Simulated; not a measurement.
# Dielectric response of AlN (110) films, part 6 of 7

How well do thin zincblende AlN (110) films screen a perpendicular field?

Plane-wave DFT, PBEsol, built-in PAW.

So far. Step 34 (Relaxing in the field, 24 atoms, units 12, field -0.05 …): The dipole is -0.0660 e·Å, and the gap on the mesh 2.684 eV. Step 35 (Response with the atoms relaxed, 24 atoms, units 12): The induced dipole is that of a conductor 17.62 Å thick.

### 36. Relaxing the film, 32 atoms, units 16

This step: plane-wave DFT, PBEsol, built-in PAW.

System of this step: AlN (110), 16 units. The cell holds 32 atoms: 16 Al and 16 N. Cell: a = 3.097 Å, b = 4.380 Å, c = 41.228 Å, α = 90.0°, β = 90.0°, γ = 90.0°. It derives from AlN (zincblende AlN). Vacuum lies along c.

The next thickness, treated alike, so that differences show the interior and the faces cancel.

input.yaml reads:

```yaml
crystal:
  lattice:
    - [3.0971277, 0.0, 0.0]
    - [0.0, 4.38, 0.0]
    - [0.0, 0.0, 41.228457762]
  atoms:
    - { symbol: Al, position: [0.5, 0.5, 0.2182958201] }
    - { symbol: "N", position: [0.0, 0.75, 0.2182958201] }
    - { symbol: Al, position: [0.0, 0.0, 0.2558563774] }
    - { symbol: "N", position: [0.5, 0.25, 0.2558563774] }
    - { symbol: Al, position: [0.5, 0.5, 0.2934169348] }
    - { symbol: "N", position: [0.0, 0.75, 0.2934169348] }
    - { symbol: Al, position: [0.0, 0.0, 0.3309774921] }
    - { symbol: "N", position: [0.5, 0.25, 0.3309774921] }
    - { symbol: Al, position: [0.5, 0.5, 0.3685380494] }
    - { symbol: "N", position: [0.0, 0.75, 0.3685380494] }
    - { symbol: Al, position: [0.0, 0.0, 0.4060986067] }
    - { symbol: "N", position: [0.5, 0.25, 0.4060986067] }
    - { symbol: Al, position: [0.5, 0.5, 0.443659164] }
    - { symbol: "N", position: [0.0, 0.75, 0.443659164] }
    - { symbol: Al, position: [0.0, 0.0, 0.4812197213] }
    - { symbol: "N", position: [0.5, 0.25, 0.4812197213] }
    - { symbol: Al, position: [0.5, 0.5, 0.5187802787] }
    - { symbol: "N", position: [0.0, 0.75, 0.5187802787] }
    - { symbol: Al, position: [0.0, 0.0, 0.556340836] }
    - { symbol: "N", position: [0.5, 0.25, 0.556340836] }
    - { symbol: Al, position: [0.5, 0.5, 0.5939013933] }
    - { symbol: "N", position: [0.0, 0.75, 0.5939013933] }
    - { symbol: Al, position: [0.0, 0.0, 0.6314619506] }
    - { symbol: "N", position: [0.5, 0.25, 0.6314619506] }
    - { symbol: Al, position: [0.5, 0.5, 0.6690225079] }
    - { symbol: "N", position: [0.0, 0.75, 0.6690225079] }
    - { symbol: Al, position: [0.0, 0.0, 0.7065830652] }
    - { symbol: "N", position: [0.5, 0.25, 0.7065830652] }
    - { symbol: Al, position: [0.5, 0.5, 0.7441436226] }
    - { symbol: "N", position: [0.0, 0.75, 0.7441436226] }
    - { symbol: Al, position: [0.0, 0.0, 0.7817041799] }
    - { symbol: "N", position: [0.5, 0.25, 0.7817041799] }
kpoints:
  mp_grid: { grid: [8, 6, 1] }
hamiltonian:
  xc: pbesol
scf:
  occupations: { method: fixed }
  convergence: { dr2_threshold: 1.0e-09 }
efield:
  axis: 3
  dipole_correction: true
  ramp_position: 0.97
  ramp_width: 0.06
relax:
  f_tol: 0.003
  max_steps: 100
output:
  write_potential: true
  write_density: true
  volumetric_format: npy
```

Run with:

```sh
$ dft run input.yaml --threads 4 --pin off --max-ram 16384MiB --backend cpu --events-out ev --progress --plain --runs-dir out
```

Numbers of over 12 decimals in the logs are rounded to 6 here.

The log of the run:

```text
[...]
Crystal: 32 atoms, lattice volume = 559.281 Å³
Basis set: ecut = 420 eV, 10877 PW (Γ), exchange–correlation on 48×60×576 points (8 copies of the dense FFT grid, shifted against one another)
Bands: 96, of which v1, the nominal top of the filled ones, is band 64 counted from 1 (63 counted from 0)
Symmetry: 2 space group operations
[...]
- { symbol: N, position: [0.0, 0.747564, 0.668852] }
    - { symbol: Al, position: [0.0, -0.0014712, 0.706132] }
    - { symbol: N, position: [0.500000, 0.248988, 0.706518] }
    - { symbol: Al, position: [0.500000, 0.498212, 0.745111] }
    - { symbol: N, position: [0.0, 0.744480, 0.744142] }
    - { symbol: Al, position: [0.0, 0.040786, 0.776639] }
    - { symbol: N, position: [0.500000, 0.239884, 0.781222] }
[key lines of the parts left out:]
SCF converged after 7 iterations
Free energy (F): -14490.515718 eV
Fermi energy:    2.099262 eV
Dipole field:    D = -0.000000 V/Å  (p = -0.000000 e·Å, saw-weighted, corrected)
Work function:   Φ+ = 5.7204 eV   Φ− = 5.7204 eV
```

Elapsed: 3.9 min, on 4 threads of Arm Neoverse V1, shared host; peak memory 1.6 GiB.

Running mean over 1.549 Å of the planar mean; the ramp of the sawtooth is left out. Table of electron's electrostatic potential energy less the highest filled level by z:

| z (Å) | electron's electrostatic potential energy less the highest filled level (eV) |
| --- | --- |
| 4 | 5.72 |
| 5 | 5.72 |
| 6 | 5.71 |
| 7 | 5.57 |
| 8 | 3.08 |
| 9 | -2.96 |
| 10 | -4.69 |
| 11 | -3.98 |
| 12 | -3.90 |
| 13 | -4.04 |
| 14 | -4.02 |
| 15 | -4.00 |
| 16 | -4.02 |
| 17 | -4.02 |
| 18 | -4.01 |
| 19 | -4.02 |
| 20 | -4.01 |
| 21 | -4.02 |
| 22 | -4.02 |
| 23 | -4.01 |
| 24 | -4.02 |
| 25 | -4.02 |
| 26 | -4.01 |
| 27 | -4.01 |
| 28 | -4.05 |
| 29 | -3.97 |
| 30 | -3.89 |
| 31 | -4.67 |
| 32 | -3.77 |
| 33 | 1.53 |
| 34 | 5.43 |
| 35 | 5.70 |
| 36 | 5.72 |
| 37 | 5.72 |

The relaxation took 7 steps and lowered the energy by 0.94 eV; the largest force on the free atoms ends at 5.1e-4 eV/Å.

The gap is 2.72 eV, with the valence edge 5.72 eV and the conduction edge 3.00 eV under the upper vacuum level.

### 37. Comparing the runs

Times are for 4 threads of Arm Neoverse V1, shared host. The series side by side:

| no. | units | gap by band count (eV) | ionisation energy, upper face (eV) | electron affinity, upper face (eV) | time | memory (GiB) |
| --- | --- | --- | --- | --- | --- | --- |
| 1 | 5 | 2.323 | 5.523 | 3.199 | 25 s | 0.65 |
| 2 | 6 | 2.628 | 5.734 | 3.106 | 36 s | 0.71 |
| 3 | 8 | 2.717 | 5.723 | 3.006 | 62 s | 0.86 |
| 4 | 9 | 2.652 | 5.683 | 3.030 | 79 s | 0.94 |
| 5 | 12 | 2.750 | 5.720 | 2.970 | 2.1 min | 1.2 |
| 6 | 16 | 2.718 | 5.720 | 3.002 | 3.9 min | 1.6 |

The valence density, planar mean (5) oscillates, so the rows of the table below give means over windows of 1.49 Å about each position, cut where the curve ends. Its maxima inside the range that stand out by 2 % of the span (Å: e/Å³): 9.1: 0.466, 10.5: 0.483, 12.1: 0.471, 13.7: 0.483, 15.1: 0.466. Its minima: 9.7: 0.309, 11.4: 0.284, 12.8: 0.284, 14.5: 0.309.

The runs together. Valence density, planar mean against z; means over each step:

| z (Å) | 5 (e/Å³) | 6 (e/Å³) | 8 (e/Å³) | 9 (e/Å³) | 12 (e/Å³) | 16 (e/Å³) |
| --- | --- | --- | --- | --- | --- | --- |
| 5.21 | 4.0e-5 | 4.0e-5 | 4.1e-5 | 4.0e-5 | 4.0e-5 | 4.0e-5 |
| 6.70 | 0.00287 | 0.00287 | 0.00289 | 0.00285 | 0.00285 | 0.00282 |
| 8.19 | 0.164 | 0.164 | 0.163 | 0.164 | 0.163 | 0.162 |
| 9.68 | 0.390 | 0.390 | 0.391 | 0.389 | 0.390 | 0.390 |
| 11.17 | 0.377 | 0.379 | 0.378 | 0.378 | 0.378 | 0.379 |
| 12.66 | 0.375 | 0.377 | 0.378 | 0.379 | 0.377 | 0.378 |
| 14.15 | 0.394 | 0.378 | 0.380 | 0.379 | 0.380 | 0.380 |
| 15.64 | 0.266 | 0.394 | 0.379 | 0.381 | 0.380 | 0.380 |
| 17.13 | 0.00816 | 0.281 | 0.379 | 0.381 | 0.381 | 0.381 |
| 18.62 | 1.1e-4 | 0.00980 | 0.395 | 0.378 | 0.381 | 0.382 |
| 20.11 | 1.7e-6 | 1.3e-4 | 0.306 | 0.396 | 0.383 | 0.382 |
| 21.60 | 0 | 2.0e-6 | 0.0136 | 0.318 | 0.383 | 0.384 |
| 23.09 | 0 | 0 | 1.8e-4 | 0.0163 | 0.381 | 0.383 |

### 38. The relaxed film, single point, 32 atoms, units 16

The next thickness, treated alike, so that differences show the interior and the faces cancel.

input.yaml reads:

```yaml
crystal:
  lattice:
    - [3.0971277, 0.0, 0.0]
    - [0.0, 4.38, 0.0]
    - [0.0, 0.0, 41.228457762]
  atoms:
    - { symbol: Al, position: [0.5, 0.5407855791, 0.2233612803] }
    - { symbol: "N", position: [0.0, 0.739883875, 0.2187782113] }
    - { symbol: Al, position: [0.0, -0.0017875087, 0.2548888821] }
    - { symbol: "N", position: [0.5, 0.2444802957, 0.2558579291] }
    - { symbol: Al, position: [0.5, 0.4985288018, 0.2938684829] }
    - { symbol: "N", position: [0.0, 0.7489882549, 0.2934818863] }
    - { symbol: Al, position: [0.0, -0.0024244011, 0.3310118387] }
    - { symbol: "N", position: [0.5, 0.2475640486, 0.3311475873] }
    - { symbol: Al, position: [0.5, 0.4981384556, 0.3686692001] }
    - { symbol: "N", position: [0.0, 0.7479480746, 0.3686369919] }
    - { symbol: Al, position: [0.0, -0.001975045, 0.4061652679] }
    - { symbol: "N", position: [0.5, 0.2479047418, 0.4061763925] }
    - { symbol: Al, position: [0.5, 0.4980514244, 0.4437065647] }
    - { symbol: "N", position: [0.0, 0.7479353982, 0.4437026605] }
    - { symbol: Al, position: [0.0, -0.0019544077, 0.4812335193] }
    - { symbol: "N", position: [0.5, 0.2479323949, 0.4812353863] }
    - { symbol: Al, position: [0.5, 0.4980455945, 0.5187664807] }
    - { symbol: "N", position: [0.0, 0.7479323951, 0.5187646137] }
    - { symbol: Al, position: [0.0, -0.0019485752, 0.556293435] }
    - { symbol: "N", position: [0.5, 0.2479353992, 0.5562973395] }
    - { symbol: Al, position: [0.5, 0.4980249562, 0.5938347321] }
    - { symbol: "N", position: [0.0, 0.7479047431, 0.5938236074] }
    - { symbol: Al, position: [0.0, -0.0018615423, 0.6313307998] }
    - { symbol: "N", position: [0.5, 0.2479480765, 0.6313630081] }
    - { symbol: Al, position: [0.5, 0.4975756015, 0.6689881612] }
    - { symbol: "N", position: [0.0, 0.7475640507, 0.6688524125] }
    - { symbol: Al, position: [0.0, -0.0014711962, 0.7061315169] }
    - { symbol: "N", position: [0.5, 0.2489882573, 0.7065181139] }
    - { symbol: Al, position: [0.5, 0.4982124934, 0.7451111181] }
    - { symbol: "N", position: [0.0, 0.7444802991, 0.744142071] }
    - { symbol: Al, position: [0.0, 0.0407855862, 0.7766387198] }
    - { symbol: "N", position: [0.5, 0.2398838789, 0.7812217891] }
kpoints:
  mp_grid: { grid: [8, 6, 1] }
hamiltonian:
  xc: pbesol
scf:
  occupations: { method: fixed }
  convergence: { dr2_threshold: 1.0e-09 }
efield:
  axis: 3
  dipole_correction: true
  ramp_position: 0.97
  ramp_width: 0.06
output:
  eigenvalues: true
  dos: { projected: true, e_range: [-7, 7] }
  write_potential: true
  write_density: true
  volumetric_format: npy
checkpoint:
  write: end16.run
  compress: false
  write_wavefunctions: false
```

The log of the run:

```text
[...]
Crystal: 32 atoms, lattice volume = 559.281 Å³
Basis set: ecut = 420 eV, 10877 PW (Γ)
Bands: 96, of which v1, the nominal top of the filled ones, is band 64 counted from 1 (63 counted from 0)
Symmetry: 2 space group operations
k-points: 20 of 48 (time reversal used)
[...]
k-point 0: bands = [... 60 lower, 1.5742, 1.5761, 1.7978, 1.8107, 4.8919, 4.9193, 4.9659, 5.2765, ... 28 higher]
  k-point 1: bands = [... 60 lower, 1.4432, 1.4637, 1.7738, 1.7768, 5.2591, 5.3000, 5.3618, 5.6538, ... 28 higher]
  k-point 2: bands = [... 60 lower, 1.2470, 1.2572, 1.7735, 1.7737, 5.8061, 5.8081, 6.3780, 6.6533, ... 28 higher]
  k-point 19: bands = [... 60 lower, 1.0823, 1.0823, 2.0993, 2.0993, 6.3608, 6.3608, 7.5438, 7.5438, ... 28 higher]
[key lines of the parts left out:]
SCF converged after 11 iterations
Free energy (F): -14490.515715 eV
Fermi energy:    2.099289 eV
Dipole field:    D = 0.000000 V/Å  (p = 0.000000 e·Å, saw-weighted, corrected)
Work function:   Φ+ = 5.7203 eV   Φ− = 5.7203 eV
```

Elapsed: 68 s, on 4 threads; peak memory 2 GiB; 4.4 min of CPU time.

Running mean over 1.549 Å of the planar mean; the ramp of the sawtooth is left out. Table of electron's electrostatic potential energy less the highest filled level by z:

z (Å), electron's electrostatic potential energy less the highest filled level (eV) and a bar from the least value:
```
        4       5.72 ##############################
        5       5.72 ##############################
        6       5.71 ##############################
        7       5.57 ##############################
        8       3.08 ######################
        9      -2.96 #####
       10      -4.69 
       11      -3.98 ##
       12      -3.90 ##
       13      -4.04 ##
       14      -4.02 ##
       15      -4.00 ##
       16      -4.02 ##
       17      -4.02 ##
       18      -4.01 ##
       19      -4.02 ##
       20      -4.01 ##
       21      -4.02 ##
       22      -4.02 ##
       23      -4.01 ##
       24      -4.02 ##
       25      -4.02 ##
       26      -4.01 ##
       27      -4.01 ##
       28      -4.05 ##
       29      -3.97 ##
       30      -3.89 ##
       31      -4.67 
       32      -3.77 ###
       33       1.53 ##################
       34       5.43 #############################
       35       5.70 ##############################
       36       5.72 ##############################
       37       5.72 ##############################
```

The gap is 2.72 eV, with the valence edge 5.72 eV and the conduction edge 3.00 eV under the upper vacuum level.

### 39. Single point, 32 atoms, units 16, field 0.05 V/Å

Edit input.yaml of step 38 so:

```diff
@@ -44,3 +44,3 @@
   occupations: { method: fixed }
-  convergence: { dr2_threshold: 1.0e-09 }
+  convergence: { dr2_threshold: 1.0e-10 }
 efield:
@@ -50,5 +50,4 @@
   ramp_width: 0.06
+  amplitude: 0.05
 output:
-  eigenvalues: true
-  dos: { projected: true, e_range: [-7, 7] }
   write_potential: true
@@ -56,5 +55 @@
   volumetric_format: npy
-checkpoint:
-  write: end16.run
-  compress: false
-  write_wavefunctions: false
```

The log of the run:

```text
[...]
Crystal: 32 atoms, lattice volume = 559.281 Å³
Basis set: ecut = 420 eV, 10877 PW (Γ)
Bands: 96, of which v1, the nominal top of the filled ones, is band 64 counted from 1 (63 counted from 0)
Symmetry: 2 space group operations
k-points: 20 of 48 (time reversal used)
[...]
k-point 0: bands = [... 60 lower, 1.5943, 1.6491, 1.6968, 1.9136, 4.8041, 4.9078, 5.0546, 5.2784, ... 28 higher]
  k-point 1: bands = [... 60 lower, 1.4784, 1.5215, 1.6703, 1.8822, 5.1667, 5.3050, 5.4368, 5.6573, ... 28 higher]
  k-point 2: bands = [... 60 lower, 1.2831, 1.2920, 1.6610, 1.8864, 5.6731, 5.9401, 6.3662, 6.6549, ... 28 higher]
  k-point 19: bands = [... 60 lower, 1.0735, 1.1468, 1.9836, 2.2151, 6.2355, 6.4858, 7.4987, 7.5572, ... 28 higher]
[key lines of the parts left out:]
SCF converged after 14 iterations
Free energy (F): -14490.517631 eV
Fermi energy:    2.215066 eV
Dipole field:    D = 0.024807 V/Å  (p = 0.076674 e·Å, saw-weighted, corrected)
```

It took 75 s on 4 threads; peak memory 2 GiB.

The dipole is 0.0767 e·Å, and the gap on the mesh 2.545 eV.

### 40. Single point, 32 atoms, units 16, field -0.05 V/Å

Edit input.yaml of step 39 so:

```diff
@@ -50,3 +50,3 @@
   ramp_width: 0.06
-  amplitude: 0.05
+  amplitude: -0.05
 output:
```

The log of the run:

```text
[...]
Crystal: 32 atoms, lattice volume = 559.281 Å³
Basis set: ecut = 420 eV, 10877 PW (Γ)
Bands: 96, of which v1, the nominal top of the filled ones, is band 64 counted from 1 (63 counted from 0)
Symmetry: 2 space group operations
k-points: 20 of 48 (time reversal used)
[...]
k-point 0: bands = [... 60 lower, 1.5943, 1.6491, 1.6968, 1.9136, 4.8041, 4.9078, 5.0546, 5.2784, ... 28 higher]
  k-point 1: bands = [... 60 lower, 1.4784, 1.5215, 1.6703, 1.8822, 5.1667, 5.3050, 5.4368, 5.6573, ... 28 higher]
  k-point 2: bands = [... 60 lower, 1.2831, 1.2920, 1.6610, 1.8864, 5.6731, 5.9401, 6.3662, 6.6549, ... 28 higher]
  k-point 19: bands = [... 60 lower, 1.0735, 1.1468, 1.9836, 2.2151, 6.2355, 6.4858, 7.4987, 7.5572, ... 28 higher]
[key lines of the parts left out:]
SCF converged after 14 iterations
Free energy (F): -14490.517631 eV
Fermi energy:    2.215066 eV
Dipole field:    D = -0.024807 V/Å  (p = -0.076673 e·Å, saw-weighted, corrected)
```

Elapsed: 73 s, on 4 threads; peak memory 2 GiB; 4.8 min of CPU time.

The dipole is -0.0767 e·Å, and the gap on the mesh 2.545 eV.

### 41. Response with the atoms held, 32 atoms, units 16

This step: plane-wave DFT, PBEsol, built-in PAW; response to a field along the normal, atoms held.

Local field over the applied field, running mean. From the potentials at -0.05 and 0.05 V/Å; running mean over 1.549 Å, taken twice. Local field over applied field against z:

z (Å), local field over applied field and a bar from the least value:
```
        5      0.997 ##############################
        6      0.977 #############################
        7      0.858 #########################
        8      0.541 ##############
        9      0.224 ##
       10      0.157 
       11      0.198 #
       12      0.204 ##
       13      0.206 ##
       14      0.213 ##
       15      0.214 ##
       16      0.214 ##
       17      0.215 ##
       18      0.215 ##
       19      0.215 ##
       20      0.215 ##
       21      0.215 ##
       22      0.215 ##
       23      0.215 ##
       24      0.215 ##
       25      0.214 ##
       26      0.214 ##
       27      0.214 ##
       28      0.208 ##
       29      0.204 ##
       30      0.203 ##
       31      0.166 
       32      0.187 #
       33      0.454 ###########
       34      0.801 #######################
       35      0.963 #############################
       36      0.995 ##############################
```

The induced dipole is that of a conductor 20.46 Å thick.

### 42. Electronic ε from the series

This step: plane-wave DFT, PBEsol, built-in PAW; permittivity from the thickness series, atoms held.

Each added layer adds t(1 − 1/ε) to the dipole term, so the slope against thickness gives ε without a choice of where the film ends.

This step gave:

- slope: 0.7848
- intercept of the fit: 2.257 Å
- ε of the interior: 4.646

The equivalent conductor thickness by distance between the outer atoms:

| distance between the outer atoms (Å) | equivalent conductor thickness (Å) |
| --- | --- |
| 6.17 | 7.10 |
| 7.71 | 8.31 |
| 10.81 | 10.7 |
| 12.36 | 12.0 |
| 17.00 | 15.6 |
| 23.19 | 20.5 |

By hand, from the thinnest and the thickest film: slope = (20.455 − 7.099) / (23.189 − 6.169) = 0.785, so ε = 1/(1 − 0.785) = 4.65.

### 43. Static ε from the series

This step: plane-wave DFT, PBEsol, built-in PAW; permittivity from the thickness series, atoms relaxed.

The same fit for the relaxed films. The nearer its slope lies to 1, the more ε hangs on small errors.

This step gave:

```yaml
slope: 0.8833
intercept_of_the_fit: 2.593 Å
eps_of_the_interior: 8.567
```

Equivalent conductor thickness against distance between the outer atoms:

| distance between the outer atoms (Å) | equivalent conductor thickness (Å) |
| --- | --- |
| 6.17 | 8.05 |
| 10.81 | 12.1 |
| 17.00 | 17.6 |

By hand, from the thinnest and the thickest film: slope = (17.616 − 8.053) / (16.999 − 6.170) = 0.883, so ε = 1/(1 − 0.883) = 8.55. One nm of such a film has the capacitance of 3.9/8.55 = 0.46 nm of SiO₂ (its equivalent oxide thickness).

(Part 6 of 7 ends here.)

[Logs are printed without paths, hosts, clocks, repeated set-up lines and the standing remarks that a program may print on its own settings, such as how far it seeks lower states.]

[Hosts, paths, dates, database ids (printed as entryN), source tags and the programs' standing remarks are cut or masked in the printed files.]

[Maps of the electrostatic potential energy from the program leave out the sawtooth potential of an applied field or a dipole correction, so their vacuum need not be flat; planar profiles and work functions include it.]
